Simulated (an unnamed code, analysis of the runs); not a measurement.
# Scatterers in a linear C chain, part 3 of 5

Wanted: T(E), conductance and thermopower of the chain with each of a few defects.

unnamed code; DFT PBEsol, plane waves, PAW; relaxation of a chain's period (the session's first sound run).

So far, channels at the energy nearest the Fermi level, one spin: step 3 (the perfect wire) 2.

## 5. The open system, 17 atoms, defect Cl placed at the side, top site

This step: DFT PBEsol, plane waves, PAW; transmission of a junction in a chain (unnamed code).

The cell is now read as a scatterer between two semi-infinite leads, named by two sites one period apart. The scattering states in its self-consistent potential are matched to the leads' states at each energy. One point across is taken, as for a wire in vacuum.

Input file input.yaml:

```yaml
crystal:
  lattice:
    - [7.5, 0.0, 0.0]
    - [0.0, 7.5, 0.0]
    - [0.0, 0.0, 20.4980740246]
  atoms:
    - { symbol: C, position: [0.5, 0.5, 0.0] }
    - { symbol: C, position: [0.5, 0.5, 0.0625] }
    - { symbol: C, position: [0.5, 0.5, 0.125] }
    - { symbol: C, position: [0.5, 0.5, 0.1875] }
    - { symbol: C, position: [0.5, 0.5030408328, 0.2511417261] }
    - { symbol: C, position: [0.5, 0.5094670183, 0.3134474919] }
    - { symbol: C, position: [0.5, 0.5269003063, 0.3772963471] }
    - { symbol: C, position: [0.5, 0.549507855, 0.4384979757] }
    - { symbol: C, position: [0.5, 0.6210627379, 0.5] }
    - { symbol: C, position: [0.5, 0.549507855, 0.5615020243] }
    - { symbol: C, position: [0.5, 0.5269003063, 0.6227036529] }
    - { symbol: C, position: [0.5, 0.5094670183, 0.6865525081] }
    - { symbol: C, position: [0.5, 0.5030408328, 0.7488582739] }
    - { symbol: C, position: [0.5, 0.5, 0.8125] }
    - { symbol: C, position: [0.5, 0.5, 0.875] }
    - { symbol: C, position: [0.5, 0.5, 0.9375] }
    - { symbol: Cl, position: [0.5, 0.8588959068, 0.5] }
kpoints:
  mp_grid: { grid: [1, 1, 6] }
scf:
  occupations: { method: fermi_dirac, width: 0.05 }
hamiltonian:
  xc: pbesol
output:
  transmission:
    e_range: [-2, 2]
    de: 0.035
    kmesh: [1, 1]
    reduced_basis: true
    leads: [[15, 0]]
  dos: { projected: true, e_range: [-4, 3] }
  write_potential: true
  write_density: true
  volumetric_format: npy
  elf: true
```

Launch:

```sh
$ dft run input.yaml --threads 4 --pin off --max-ram 8192MiB --backend cpu --events-out ev --progress --plain --runs-dir out
```

Numbers of over 12 decimals in the logs are rounded to 6 here.

Log:

```text
[...]
Crystal: 17 atoms, lattice volume = 1153.017 Å³
Basis set: ecut = 420 eV, 22581 PW (Γ)
Bands: 53, of which v1, the nominal top of the filled ones, is band 36 counted from 1 (35 counted from 0)
Symmetry: 4 space group operations
[...]
k-points: 4 of 6
[...]
SCF iter   1: F=—  HF=-4990.066584 eV  |F-HF|=—  |Δ(HF+E_count)|=         —  Δρ=3.37e-3  dr2=9.73e-2  ethr=1.77e-3  ⟨swp⟩=13.0  Hψ=1366  notcnv=0  defer=18
[...]
SCF iter   9: F=-4990.086807 eV  HF=-4990.086807 eV  |F-HF|=2.75e-8  |Δ(HF+E_count)|=   2.27e-7  Δρ=1.98e-6  dr2=6.03e-8  ethr=1.41e-10  ⟨swp⟩=23.0  Hψ=1254  notcnv=0
SCF 1 converged in 9 iterations: F = -4990.086807 eV  dr2 = 6.03e-8
[...]
transmission: 26 of 156 steps passed
transmission: 52 of 156 steps passed
[...]
transmission: 156 of 156 steps passed
WARN: The output density's exchange-correlation potential varies sharply where the density is thin. Do not read a vacuum level from v_tot or v_xc, or from such a field of the output density. On a cell that repeats whose density bears no net charge and no dipole along the vacuum's axis use v_es (v_loc + v_h of the components); under efield.dipole_correction with no amplitude use v_es + v_field, which holds any externa [...]
SCF converged after 9 iterations
Free energy (F): -4990.086807 eV
[...]
Internal energy: -4990.015017 eV  (E = F + TS)
E sigma→0 (E₀):  -4990.050912 eV
Entropy (-TS):   -0.071790 eV (-4.223 meV/atom)
Fermi energy:    -3.700496 eV
[...]
--- Band table (eV) ---
  k-point 0: bands = [... 32 lower, -5.6145, -4.9915, -3.6841, -3.6761, -3.6026, -2.5561, -1.0803, -0.8076, ... 13 higher]
  k-point 1: bands = [... 32 lower, -5.4675, -4.9469, -4.0793, -3.6586, -3.2637, -2.4778, -1.4288, -0.9826, ... 13 higher]
  k-point 2: bands = [... 32 lower, -5.1902, -4.8604, -4.4534, -3.7643, -2.8375, -2.3115, -1.8848, -1.2451, ... 13 higher]
  k-point 3: bands = [... 32 lower, -4.9569, -4.8169, -4.7151, -3.8162, -2.5035, -2.2306, -2.2143, -1.3734, ... 13 higher]
--- Transmission ---
  basis      : 497 plane waves across, 26 finite elements along
  points     : 1, standing for a mesh of 1 x 1
  unconverged: the k-mesh may be too coarse, since an axis without vacuum has one point: set a kmesh with more there, and mesh_tolerance
[...]
crystal 0  : C1, at the sites [15, 0], period 1.2811 Å, over 8.97 Å; its Hamiltonian steps by up to 6.6 meV
[...]
filled         : 10.9 meV under the level at which it is neutral
    channels       : 2.000000e0 a spin
[...]
junction   : crystal 0 to crystal 0, 0.11 to 19.33 Å
    transmission   : 1.066333e0 a spin
    error estimate : 1.083752e-4 a spin from the reduction of the transverse basis, at the most 1.449383e-4 at -1.125000 eV
    conductance    : 1.4688e14 S/m² at 300 K (1.4688e14 on every other energy)
    error estimate : 0.0 % from the energy spacing and 0.0 % from band edges of the leads and from resonances (wavevectors taken as independent; lower de), 0.0 % from the reduction of the transverse basis, 0.0 % from the steps of its leads' Hamiltonians or their offsets (lay more layers), 0.0 % from the distance to neutral
    resistance     : 3.1786e-3 Ω µm² beyond half of each lead's own
```

Wall time 17 s (4 threads of Intel Xeon Platinum 8259CL at 2.50GHz (Skylake/Cascade Lake), shared host); peak memory 1.4 GiB; 58 s of CPU time.

Numbers from this step:

| Item | Value |
| --- | --- |
| energy at zero smearing | -4990.0509 eV |
| transmission at the energy nearest the Fermi level, one spin | 1.066 |
| step of the lead's Hamiltonian | 6.6 meV |
| conductance of the junction | 1.066 G₀ |

Table of transmission, one spin by energy, zero at the Fermi level:

```csv
energy (eV),"transmission, one spin"
-2.00,0.735
-1.90,0.774
-1.79,0.807
-1.69,0.834
-1.58,0.858
-1.48,0.879
-1.37,0.899
-1.23,0.924
-1.12,0.942
-1.02,0.960
-0.92,0.977
-0.81,0.993
-0.70,1.01
-0.60,1.02
-0.49,1.03
-0.39,1.04
-0.28,1.05
-0.18,1.06
-0.07,1.06
-0.01,1.07
0.07,1.07
0.17,1.07
0.28,1.07
0.38,1.07
0.48,1.06
0.59,1.06
0.69,1.06
0.80,1.06
0.91,1.06
1.01,1.06
1.11,1.06
1.22,1.06
1.36,1.07
1.47,1.08
1.57,1.09
1.68,1.10
1.78,1.12
1.89,1.14
1.99,1.16
```

The open channels of the lead, one spin stays at 2 for energy from -2 to 1.99 eV.

Projected DOS an atom over height of the atomic layer and energy from the Fermi level. Layers: C C C C C C C C CCl C C C C C C C (hydrogen named only where alone); broadened by a Gaussian of 0.15 eV, since few k-points sample the long cell.

Values in states/eV, 22 rows by 16 columns, each cell a mean:
```
0.48 0.06 0.42 0.18 0.28 0.33 0.15 0.43 0.16 0.43 0.15 0.33 0.28 0.18 0.42 0.06
0.31 0.14 0.29 0.19 0.25 0.24 0.20 0.28 0.23 0.28 0.20 0.24 0.25 0.19 0.29 0.14
0.10 0.14 0.10 0.14 0.12 0.12 0.14 0.10 0.13 0.10 0.14 0.12 0.12 0.14 0.10 0.14
0.07 0.12 0.08 0.12 0.09 0.10 0.10 0.09 0.09 0.09 0.10 0.10 0.09 0.12 0.08 0.12
0.07 0.19 0.07 0.19 0.07 0.17 0.09 0.15 0.08 0.15 0.09 0.17 0.07 0.19 0.07 0.19
0.08 0.50 0.08 0.50 0.09 0.47 0.10 0.43 0.16 0.43 0.10 0.47 0.09 0.50 0.08 0.50
0.10 0.54 0.10 0.55 0.11 0.51 0.13 0.46 0.21 0.46 0.13 0.51 0.11 0.55 0.10 0.54
0.09 0.18 0.09 0.18 0.10 0.17 0.11 0.15 0.13 0.15 0.11 0.17 0.10 0.18 0.09 0.18
0.08 0.14 0.08 0.14 0.10 0.11 0.13 0.09 0.15 0.09 0.13 0.11 0.10 0.14 0.08 0.14
0.15 0.16 0.14 0.17 0.14 0.16 0.15 0.15 0.20 0.15 0.15 0.16 0.14 0.17 0.14 0.16
0.55 0.09 0.48 0.22 0.33 0.40 0.16 0.51 0.21 0.51 0.16 0.40 0.33 0.22 0.48 0.09
0.53 0.06 0.45 0.21 0.28 0.39 0.12 0.48 0.19 0.48 0.12 0.39 0.28 0.21 0.45 0.06
0.26 0.07 0.21 0.16 0.13 0.23 0.08 0.21 0.26 0.21 0.08 0.23 0.13 0.16 0.21 0.07
0.18 0.16 0.19 0.16 0.20 0.18 0.15 0.23 0.38 0.23 0.15 0.18 0.20 0.16 0.19 0.16
0.05 0.48 0.28 0.14 0.59 0.11 0.39 0.49 0.46 0.49 0.39 0.11 0.59 0.14 0.28 0.48
0.03 0.49 0.30 0.11 0.61 0.14 0.32 0.55 0.75 0.55 0.32 0.14 0.61 0.11 0.30 0.49
0.15 0.21 0.17 0.17 0.25 0.13 0.22 0.26 1.14 0.26 0.22 0.13 0.25 0.17 0.17 0.21
0.44 0.18 0.17 0.44 0.22 0.14 0.43 0.31 1.55 0.31 0.43 0.14 0.22 0.44 0.17 0.18
0.73 0.26 0.18 0.72 0.38 0.10 0.68 0.58 1.22 0.58 0.68 0.10 0.38 0.72 0.18 0.26
0.36 0.17 0.15 0.37 0.22 0.10 0.37 0.35 0.60 0.35 0.37 0.10 0.22 0.37 0.15 0.17
0.07 0.31 0.50 0.23 0.10 0.39 0.49 0.21 0.37 0.21 0.49 0.39 0.10 0.23 0.50 0.31
0.05 0.62 1.11 0.48 0.08 0.71 1.12 0.54 0.34 0.54 1.12 0.71 0.08 0.48 1.11 0.62
```
Columns: height of the atomic layer (Å) from 0 to 19.2; rows upwards: energy from the Fermi level (eV) from -3.98 to 1.47.

ELF in the cb plane at fractional x = 0.500, with atoms of C and Cl within 0.2 Å of it. It is the smooth field of the valence electrons, not physical close to the nuclei.

Ten even steps from '0' (0.00) to '9' (0.91), each cell a mean:
```
00000000000000001368998898631000000000000000
00000000000000000479997899841000000000000000
00000000000000000279973799730000000000000000
00000000000000000037875787400000000000000000
00000000001000000002578863000000001000000000
22222212223222234311378741134322223222122222
45555444556555567765653565577655556654445555
77787777788778779966960596599778778877777887
75896697589559727932884893297369659857975885
41781395169229715953774784496169318715941781
63883597379558857988742477897589559836953883
77887788789777767887520257887677778877877887
66676666667655445665310035665445567666666666
33333333334332112333100013332112334333333333
11111110111110000000000000000000111110011111
00000000000000000000000000000000000000000000
00000000000000000000000000000000000000000000
00000000000000000000000000000000000000000000
00000000000000000011222222100000000000000000
00000000000000000135666665320000000000000000
```
Columns run along c (16.0 Å, from fractional 0.11 to 0.89 of the cell), rows up along b (7.5 Å). Atoms in or near the plane, at fractional coordinates: C at (0.12, 0.50), C at (0.19, 0.50), C at (0.25, 0.50), C at (0.31, 0.51), C at (0.38, 0.53), C at (0.44, 0.55), C at (0.50, 0.62), C at (0.56, 0.55), C at (0.62, 0.53), C at (0.69, 0.51), C at (0.75, 0.50), C at (0.81, 0.50), C at (0.88, 0.50), Cl at (0.50, 0.86).

Electrostatic potential energy in the cb plane at fractional x = 0.500, with atoms of C and Cl within 0.2 Å of it. With pseudopotentials it is smooth inside the atoms' cores, unlike the true potential.

Ten even steps from '0' (-71 eV) to '9' (2 eV), each cell a mean:
```
99999999999999999999976789999999999999999999
99999999999999999999732379999999999999999999
99999999999999999999621259999999999999999999
99999999999999999999732369999999999999999999
99999999999999999999865689999999999999999999
99999999999999999999876789999999999999999999
99999999999999999988731378899999999999999999
88998898889888767744520154477678888888988998
53664475356236302400452440043036326534743663
00230041013003201411588861141014003201400230
21441153136226645877899987786456225412621441
77887788788788989999999999999888878877877887
99999999999999999999999999999999999999999999
99999999999999999999999999999999999999999999
99999999999999999999999999999999999999999999
99999999999999999999999999999999999999999999
99999999999999999999999999999999999999999999
99999999999999999999999999999999999999999999
99999999999999999999999999999999999999999999
99999999999999999999999999999999999999999999
```
Columns run along c (16.0 Å, from fractional 0.11 to 0.89 of the cell; values clipped at the 3rd and 97th percentile), rows up along b (7.5 Å). Atoms in or near the plane, at fractional coordinates: C at (0.12, 0.50), C at (0.19, 0.50), C at (0.25, 0.50), C at (0.31, 0.51), C at (0.38, 0.53), C at (0.44, 0.55), C at (0.50, 0.62), C at (0.56, 0.55), C at (0.62, 0.53), C at (0.69, 0.51), C at (0.75, 0.50), C at (0.81, 0.50), C at (0.88, 0.50), Cl at (0.50, 0.86).

Valence density in the cb plane at fractional x = 0.500, with atoms of C and Cl within 0.2 Å of it. It is the smooth field of the valence electrons, not physical close to the nuclei.

Values in e/Å³, 11 rows by 16 columns, each cell a mean:
```
0.0 0.0 0.0 0.0 0.0 0.0 0.0 0.7 1.0 0.1 0.0 0.0 0.0 0.0 0.0 0.0
0.0 0.0 0.0 0.0 0.0 0.0 0.1 1.1 1.1 0.3 0.0 0.0 0.0 0.0 0.0 0.0
0.0 0.0 0.0 0.0 0.0 0.0 0.1 0.7 1.2 0.2 0.0 0.0 0.0 0.0 0.0 0.0
0.1 0.1 0.1 0.1 0.2 0.2 0.4 0.9 1.3 0.5 0.3 0.2 0.1 0.1 0.1 0.1
1.0 1.0 1.0 1.1 1.2 1.4 1.8 1.9 1.7 1.8 1.6 1.3 1.2 1.1 1.0 1.0
1.9 1.9 2.0 2.0 1.8 1.6 1.5 0.8 0.5 1.3 1.6 1.8 2.0 1.9 1.9 2.0
0.6 0.6 0.6 0.5 0.5 0.3 0.2 0.1 0.1 0.2 0.3 0.4 0.5 0.6 0.6 0.6
0.1 0.1 0.0 0.0 0.0 0.0 0.0 0.0 0.0 0.0 0.0 0.0 0.0 0.0 0.1 0.1
0.0 0.0 0.0 0.0 0.0 0.0 0.0 0.0 0.0 0.0 0.0 0.0 0.0 0.0 0.0 0.0
0.0 0.0 0.0 0.0 0.0 0.0 0.0 0.0 0.0 0.0 0.0 0.0 0.0 0.0 0.0 0.0
0.0 0.0 0.0 0.0 0.0 0.0 0.0 0.1 0.1 0.0 0.0 0.0 0.0 0.0 0.0 0.0
```
Columns run along c (16.0 Å, from fractional 0.11 to 0.89 of the cell), rows up along b (7.5 Å). Atoms in or near the plane, at fractional coordinates: C at (0.12, 0.50), C at (0.19, 0.50), C at (0.25, 0.50), C at (0.31, 0.51), C at (0.38, 0.53), C at (0.44, 0.55), C at (0.50, 0.62), C at (0.56, 0.55), C at (0.62, 0.53), C at (0.69, 0.51), C at (0.75, 0.50), C at (0.81, 0.50), C at (0.88, 0.50), Cl at (0.50, 0.86).

By hand: the program gives 1.4688 × 10^14 S/m² over the cell's cross-section of 56.25 Å² = 5.625 × 10^-19 m², so one cell conducts 8.262 × 10^-5 S. Divided by G0 = 2e²/h = 7.748 × 10^-5 S this is 1.07 G0, a resistance of 12.1 kΩ.

The conductance is 1.07 G₀, with 2 channels a spin open in the lead. The lead's Hamiltonian steps by 6.6 meV, which the program lets pass, though it counts in the error estimate.

## 6. Landauer integrals, 17 atoms

This step: Landauer integrals over the computed T(E), interpolated linearly between its energies (analysis of the runs above).

Conductance and thermopower are moments of T(E) over the thermal window; sliding the window along E stands for a gate that leaves T(E) rigid.

Numbers from this step:

```yaml
conductance_at_300_k_interpolated_from_t_e: 1.066 G₀
thermopower_at_300_k: -0.1658 μV/K
lorenz_number_over_l0: 0.9989
```

T(E) held rigid; rough near sharp steps of T(E). Table of conductance at 300 K by shift of the leads' level:

```csv
shift of the leads' level (eV),conductance at 300 K (G₀)
-1.65,0.842
-1.55,0.864
-1.40,0.893
-1.30,0.912
-1.20,0.930
-1.10,0.947
-0.95,0.971
-0.85,0.987
-0.75,1.00
-0.65,1.01
-0.50,1.03
-0.40,1.04
-0.30,1.05
-0.15,1.06
-0.05,1.06
0.05,1.07
0.15,1.07
0.30,1.07
0.40,1.07
0.50,1.06
0.65,1.06
0.75,1.06
0.85,1.06
0.95,1.06
1.10,1.06
1.20,1.06
1.30,1.07
1.40,1.07
1.55,1.09
1.65,1.10
```

T(E) held rigid; rough near sharp steps of T(E). The thermopower at 300 K by shift of the leads' level:

```csv
shift of the leads' level (eV),thermopower at 300 K (μV/K)
-1.65,-2.02
-1.55,-1.78
-1.40,-1.55
-1.30,-1.45
-1.20,-1.37
-1.10,-1.30
-0.95,-1.20
-0.85,-1.12
-0.75,-1.03
-0.65,-0.937
-0.50,-0.771
-0.40,-0.651
-0.30,-0.526
-0.15,-0.340
-0.05,-0.221
0.05,-0.113
0.15,-0.0187
0.30,0.0897
0.40,0.136
0.50,0.159
0.65,0.150
0.75,0.115
0.85,0.0577
0.95,-0.0197
1.10,-0.168
1.20,-0.285
1.30,-0.410
1.40,-0.542
1.55,-0.743
1.65,-0.874
```

The two levels move by half the bias each and T(E) is held rigid. The current from the zero-bias T(E) by bias:

```csv
bias (V),current from the zero-bias T(E) (μA)
0.000,0
0.100,8.26
0.200,16.5
0.300,24.8
0.400,33.0
0.500,41.2
0.600,49.5
0.700,57.7
0.800,65.8
0.900,74.0
1.000,82.1
1.100,90.2
1.200,98.3
1.300,106
1.400,114
1.500,122
1.600,130
1.700,138
1.800,146
1.900,154
2.000,162
```

By hand, Mott's formula: S = −(π²k²T/3e) d ln T/dE, and π²k²T/3e = 7.33 μV/K × eV at 300 K. The computed T is 1.06 at -0.075 eV and 1.07 at +0.065 eV, so d ln T/dE ≈ 0.0233 per eV and S ≈ -0.170 μV/K, against -0.166 from the integrals.

The thermopower is -0.166 μV/K. The Lorenz ratio is 1.00, where the Wiedemann-Franz law gives 1. Moving the level by up to 0.1 eV either way gives -0.28 to -0.064 μV/K.

## 7. Transmission between the leads, 16 atoms, defect one atom moved sideways, not relaxed

This step: DFT PBEsol, plane waves, PAW; transmission of a junction in a chain (unnamed code).

System of this step: linear C chain, one atom moved sideways, not relaxed. The cell holds 16 atoms: 16 C. Its edges and angles: a = 7.500 Å, b = 7.500 Å, c = 20.498 Å, α = 90.0°, β = 90.0°, γ = 90.0°. Regions: held atoms, 8 atoms (8 C); free atoms, 8 atoms (8 C). Vacuum lies along a and b. The structure's axis is c.

The transmission is computed for this geometry in the same way.

Input file input.yaml:

```yaml
crystal:
  lattice:
    - [7.5, 0.0, 0.0]
    - [0.0, 7.5, 0.0]
    - [0.0, 0.0, 20.4980740246]
  atoms:
    - { symbol: C, position: [0.5, 0.5, 0.0] }
    - { symbol: C, position: [0.5, 0.5, 0.0625] }
    - { symbol: C, position: [0.5, 0.5, 0.125] }
    - { symbol: C, position: [0.5, 0.5, 0.1875] }
    - { symbol: C, position: [0.5, 0.5, 0.25] }
    - { symbol: C, position: [0.5, 0.5, 0.3125] }
    - { symbol: C, position: [0.5, 0.5, 0.375] }
    - { symbol: C, position: [0.5, 0.5, 0.4375] }
    - { symbol: C, position: [0.553333333, 0.5, 0.5] }
    - { symbol: C, position: [0.5, 0.5, 0.5625] }
    - { symbol: C, position: [0.5, 0.5, 0.625] }
    - { symbol: C, position: [0.5, 0.5, 0.6875] }
    - { symbol: C, position: [0.5, 0.5, 0.75] }
    - { symbol: C, position: [0.5, 0.5, 0.8125] }
    - { symbol: C, position: [0.5, 0.5, 0.875] }
    - { symbol: C, position: [0.5, 0.5, 0.9375] }
kpoints:
  mp_grid: { grid: [1, 1, 6] }
scf:
  occupations: { method: fermi_dirac, width: 0.05 }
hamiltonian:
  xc: pbesol
output:
  transmission:
    e_range: [-2, 2]
    de: 0.035
    kmesh: [1, 1]
    reduced_basis: true
    leads: [[15, 0]]
  dos: { projected: true, e_range: [-4, 3] }
  write_potential: true
  write_density: true
  volumetric_format: npy
```

Log:

```text
[...]
Crystal: 16 atoms, lattice volume = 1153.017 Å³
Basis set: ecut = 420 eV, 22581 PW (Γ)
Bands: 48, of which v1, the nominal top of the filled ones, is band 32 counted from 1 (31 counted from 0)
Symmetry: 4 space group operations
[...]
k-points: 4 of 6
[...]
SCF iter   1: F=—  HF=-3928.851791 eV  |F-HF|=—  |Δ(HF+E_count)|=         —  Δρ=3.10e-3  dr2=5.90e-2  ethr=1.77e-3  ⟨swp⟩=12.8  Hψ=1332  notcnv=0  defer=21
[...]
SCF iter   7: F=-3928.878023 eV  HF=-3928.878023 eV  |F-HF|=1.24e-8  |Δ(HF+E_count)|=   1.31e-7  Δρ=8.45e-7  dr2=3.22e-8  ethr=1.56e-10  ⟨swp⟩=20.2  Hψ=1184  notcnv=0
SCF 1 converged in 7 iterations: F = -3928.878023 eV  dr2 = 3.22e-8
[...]
transmission: 26 of 156 steps passed
transmission: 52 of 156 steps passed
[...]
transmission: 156 of 156 steps passed
[...]
SCF converged after 7 iterations
Free energy (F): -3928.878023 eV
[...]
Internal energy: -3928.837557 eV  (E = F + TS)
E sigma→0 (E₀):  -3928.857790 eV
Entropy (-TS):   -0.040466 eV (-2.529 meV/atom)
Fermi energy:    -3.869147 eV
[...]
--- Band table (eV) ---
  k-point 0: bands = [... 28 lower, -6.1229, -6.0941, -3.9506, -3.8688, -3.8403, -3.8281, -1.3357, -1.0395, ... 12 higher]
  k-point 1: bands = [... 28 lower, -5.8044, -5.7813, -4.3201, -4.2568, -3.4862, -3.3961, -1.6821, -1.4979, ... 12 higher]
  k-point 2: bands = [... 28 lower, -5.4574, -5.4260, -4.7126, -4.6629, -3.0552, -2.9430, -2.1356, -1.9918, ... 12 higher]
  k-point 3: bands = [... 28 lower, -5.1219, -5.0670, -5.0635, -5.0389, -2.6854, -2.5146, -2.4961, -2.4526, ... 12 higher]
--- Transmission ---
  basis      : 497 plane waves across, 26 finite elements along
  points     : 1, standing for a mesh of 1 x 1
[...]
filled         : 0.4 meV under the level at which it is neutral
    channels       : 2.000000e0 a spin
[...]
junction   : crystal 0 to crystal 0, 0.11 to 19.33 Å
    transmission   : 1.988843e0 a spin
[...]
conductance    : 2.7395e14 S/m² at 300 K (2.7395e14 on every other energy)
[...]
resistance     : 2.0478e-5 Ω µm² beyond half of each lead's own
```

Wall time 16 s (4 threads); peak memory 1.3 GiB; 51 s of CPU time.

Numbers from this step:

```yaml
energy_at_zero_smearing: -3928.8578 eV
transmission_at_the_energy_nearest_the_fermi_level_one_spin: 1.989
step_of_the_lead_s_hamiltonian: 4.2 meV
conductance_of_the_junction: 1.989 G₀
```

Table of transmission, one spin by energy, zero at the Fermi level:

```csv
energy (eV),"transmission, one spin"
-2.000,1.99
-1.895,1.99
-1.790,1.99
-1.685,1.99
-1.615,1.99
-1.510,1.99
-1.405,1.99
-1.300,1.99
-1.195,1.99
-1.090,1.99
-0.985,1.99
-0.915,1.99
-0.810,1.99
-0.705,1.99
-0.600,1.99
-0.495,1.99
-0.390,1.99
-0.285,1.99
-0.215,1.99
-0.110,1.99
-0.005,1.99
0.100,1.99
0.205,1.99
0.310,1.99
0.415,1.98
0.485,1.98
0.590,1.98
0.695,1.98
0.800,1.97
0.905,1.97
1.010,1.97
1.115,1.97
1.185,1.96
1.290,1.96
1.395,1.96
1.500,1.95
1.605,1.95
1.710,1.94
1.815,1.94
1.885,1.94
```

The open channels of the lead, one spin stays at 2 for energy from -2 to 1.99 eV.

Projected DOS an atom over height of the atomic layer and energy from the Fermi level. Layers: C C C C C C C C C C C C C C C C (hydrogen named only where alone); broadened by a Gaussian of 0.15 eV, since few k-points sample the long cell.

Ten even steps from '0' (0.127 states/eV) to '9' (0.481 states/eV), each cell a mean:
```
1000000111000000
0101011040110101
0202111141111202
1212111131111212
1212121232121212
1212121222121212
1111111232111111
2121212242212121
2122222242222221
2222222333222222
2122221232122221
2222222242222222
2323223353322323
3333333353333333
3333333343333333
3333333454333333
3443443464344344
3443443575344344
4444443565344444
6436535666535634
8536744898447635
6435634787436534
```
Columns: height of the atomic layer (Å) from 0 to 19.2; rows upwards: energy from the Fermi level (eV) from -3.98 to 1.47.

The conductance is 1.99 G₀, with 2 channels a spin open in the lead. The lead's Hamiltonian steps by 4.2 meV, which the program lets pass, though it counts in the error estimate.

[end of part 3 of 5]

[Logs are printed without paths, hosts, clocks, repeated set-up lines and the standing remarks that a program may print on its own settings, such as how far it seeks lower states.]

[Hosts, paths, dates, database ids (printed as entryN), source tags and the programs' standing remarks are cut or masked in the printed files.]
